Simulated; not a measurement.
# Ionisation potential and electron affinity of GeSe (puckered), part 2 of 2

Wanted: ionisation potential and electron affinity of GeSe (puckered) from density functionals and G0W0.

Density functionals and G0W0, plane waves, PAW, Coulomb interaction cut off across the vacuum. Known limits of the many-body steps: not at the basis limit; coarse mesh for a sheet; no spin-orbit coupling.

So far. Step 2 (PBE, 4×6×1 mesh): The gap is direct, at (0.400, 0.000, 0.000). Step 3 (HSE06, 4×6×1 mesh): The gap stands +0.47 eV against PBE.

## (4) G0W0@PBE, 597 bands, 6×6×1 mesh

Now the one-shot GW correction: screening in the RPA, then the self-energy of the levels asked for.

This step: G0W0 on PBE, plane waves, PAW.

input.yaml

```yaml
crystal:
  lattice:
    - [4.3328930814, 0.0, 0.0]
    - [0.0, 3.9207818414, 0.0]
    - [0.0, 0.0, 39.4]
  atoms:
    - { symbol: Ge, position: [0.0985380178, 0.25, 0.3971905829] }
    - { symbol: Ge, position: [0.6020249308, 0.75, 0.463200595] }
    - { symbol: Se, position: [0.501841554, 0.75, 0.3989013717] }
    - { symbol: Se, position: [1.0033332058, 0.25, 0.4606778579] }
    - { symbol: Ge, position: [0.9014619822, 0.75, 0.6028094171] }
    - { symbol: Ge, position: [0.3979750692, 0.25, 0.536799405] }
    - { symbol: Se, position: [0.498158446, 0.25, 0.6010986283] }
    - { symbol: Se, position: [-0.0033332058, 0.75, 0.5393221421] }
  periodic: [true, true, false]
kpoints:
  mp_grid: { grid: [6, 6, 1] }
hamiltonian:
  xc: pbe
scf:
  occupations: { method: fixed }
gw:
  n_empty_bands: 537
  ecut_chi: 50
  qp_bands: [v2, c2]
  qp_kpoints: band_edges
  screening: { model: contour_deformation }
```

Run with:

```bash
> dft run input.yaml --threads 3 --pin off --max-ram 92160MiB --backend cuda --events-out ev --progress --plain --runs-dir out --devices 1 --max-vram 13GiB
```

Numbers of over 12 decimals in the logs are rounded to 6 here.

Log:

```text
GPUs: using 1 of 1 available (devices: 1).
[...]
GPU FFT provider: cuFFT
GPU libraries: cuBLAS 13.8.2, cuFFT 12.4.0, cuSOLVER 12.3.4
Crystal: 8 atoms, lattice volume = 669.340 Å³
Basis set: ecut = 420 eV, 13097 PW (Γ)
Bands: 72, of which v1, the nominal top of the filled ones, is band 60 counted from 1 (59 counted from 0)
Symmetry: 4 space group operations
[...]
k-points: 16 of 36
[...]
2    62     -3.1989    -8.6039    -3.2022   -12.2168  0.7481    -2.7839    -2.7883  root
[...]
13    59     -5.3291   -15.7975     1.3700   -14.2601  0.7269    -5.4972    -5.4965  root
    13    60     -5.1528   -15.7117     1.2951   -14.2566  0.7312    -5.3134    -5.3127  root
    13    61     -2.7129    -9.1330    -3.2389   -12.8266  0.7451    -2.2523    -2.2583  root
    13    62     -2.5925    -8.8594    -3.3077   -12.6165  0.7446    -2.1371    -2.1432  root
[key lines of the parts left out:]
SCF converged after 8 iterations
Free energy (F): -39057.931436 eV
Fermi energy:    -4.664315 eV
```

The job ended after 3.6 min (1 × NVIDIA H100 80GB HBM3 (shared by 6 runs) with 3 threads of AMD EPYC 7R13 (Zen 3), shared host; peak memory 4.3 GiB; 6.2 min of CPU time).

Numbers from this step:

```yaml
bands_summed: 597
plane_waves_in_the_screening_matrix: 573
g0w0_gap_on_the_mesh: 1.576 eV
k_of_the_valence_top: 0.3333, 0, 0
k_of_the_conduction_bottom: 0, 0, 0
starting_gap_on_the_mesh: 1.223 eV
least_direct_g0w0_gap_on_the_computed_points: 1.774 eV
```

The gap on the mesh goes from 1.22 eV to 1.58 eV, a correction of +0.35 eV. Between the two edge states, bare exchange in place of the xc potential would open the gap by 4.43 eV, and correlation takes back 4.08 eV. The start differs from the 1.03 eV found before because this mesh misses an edge.

## (5) G0W0@PBE, 1357 bands, 6×6×1 mesh

Another rung: the empty bands reach about as high as the screening cutoff, so the two stay in balance.

Changes to input.yaml since step 4:

```diff
@@ -21,5 +21,6 @@
   occupations: { method: fixed }
+  convergence: { dr2_threshold: 1.0e-10 }
 gw:
-  n_empty_bands: 537
-  ecut_chi: 50
+  n_empty_bands: 1297
+  ecut_chi: 90.0
   qp_bands: [v2, c2]
```

Log:

```text
GPUs: using 1 of 1 available (devices: 1).
[...]
GPU FFT provider: cuFFT
GPU libraries: cuBLAS 13.8.2, cuFFT 12.4.0, cuSOLVER 12.3.4
Crystal: 8 atoms, lattice volume = 669.340 Å³
Basis set: ecut = 420 eV, 13097 PW (Γ)
Bands: 72, of which v1, the nominal top of the filled ones, is band 60 counted from 1 (59 counted from 0)
Symmetry: 4 space group operations
[...]
k-points: 16 of 36
[...]
1    62     -2.2115    -8.4743    -3.6630   -12.3581  0.7358    -1.9894    -1.9906  root
[...]
13    59     -5.3291   -15.7974     1.0935   -14.2601  0.7235    -5.7788    -5.7729  root
    13    60     -5.1529   -15.7116     1.0131   -14.2566  0.7278    -5.6001    -5.5947  root
    13    61     -2.7129    -9.1330    -3.4565   -12.8266  0.7431    -2.4744    -2.4759  root
    13    62     -2.5925    -8.8594    -3.5210   -12.6165  0.7428    -2.3549    -2.3564  root
[key lines of the parts left out:]
SCF converged after 11 iterations
Free energy (F): -39057.931436 eV
Fermi energy:    -4.664339 eV
```

It took 6.8 min on 1 × NVIDIA H100 80GB HBM3 (shared by 6 runs) with 3 threads; peak memory 10 GiB.

Numbers from this step:

```
bands summed                                 : 1357
plane waves in the screening matrix          : 1309
G0W0 gap on the mesh                         : 1.708 eV
k of the valence top                         : 0.3333, 0, 0
k of the conduction bottom                   : 0, 0, 0
starting gap on the mesh                     : 1.223 eV
least direct G0W0 gap on the computed points : 1.870 eV
```

Against the run with 6×6×1 mesh, 537 empty bands, screening to 50 eV, the gap moves by +0.13 eV.

## (6) Edges on one scale

Energies in eV below the vacuum level of the top face. Times are wall times on 1 × NVIDIA H100 80GB HBM3 (shared by 6 runs) with 3 threads of AMD EPYC 7R13 (Zen 3), shared host, good to a factor of about two.

```csv
level,mesh,ionisation potential,electron affinity,difference,time
PBE,4×6×1,4.55,3.52,1.03,14 s
HSE06,4×6×1,4.85,3.36,1.49,81 s
"G0W0@PBE, 597 bands",6×6×1,4.71,3.13,1.58,3.6 min
"G0W0@PBE, 1357 bands",6×6×1,5.02,3.31,1.71,6.8 min
```

## (7) Summary of results

```json
{
 "PBE": "IP 4.55 eV, EA 3.52 eV",
 "HSE06": "IP 4.85 eV, EA 3.36 eV",
 "G0W0@PBE, 1357 bands (short of the band limit)": "IP 5.02 eV, EA 3.31 eV",
 "estimated G0W0 limit": "IP 5.27 eV, EA 3.46 eV",
 "known limits": "not at the basis limit; coarse mesh for a sheet; no spin-orbit coupling"
}
```

From 597 to 1357 bands the ionisation potential grows by +0.31 eV while the gap changes by +0.13 eV. A line in one over the bands estimates limits of 5.27 eV and 3.46 eV. The 6×6×1 mesh misses a band edge: over a band path and the mesh of a run apart the PBE gap is 1.03 eV, so the G0W0 gap over the zone may lie about 0.20 eV below its value on the mesh. Absolute G0W0 levels, the valence edge above all, usually converge more slowly with bands than the gap, and all values hold for this one mesh. The mesh in the plane is coarse for a sheet; gap and any exciton binding can still move on denser ones. The many-body steps are scalar-relativistic: spin-orbit coupling is not in them.

[Paths, hosts, dates, memory and timing lines, banners, echoed tables and standing remarks are left out of the program output.]

[Logs are printed without paths, hosts, clocks, repeated set-up lines and the standing remarks that a program may print on its own settings, such as how far it seeks lower states.]

[Runs of the session that timed out or met a known fault of the program may be left out.]

[Cells called generated may have been cut or substituted from an entry of the Crystallography Open Database or the Materials Project.]

[Hosts, paths, dates, database ids (printed as entryN), source tags and the programs' standing remarks are cut or masked in the printed files.]
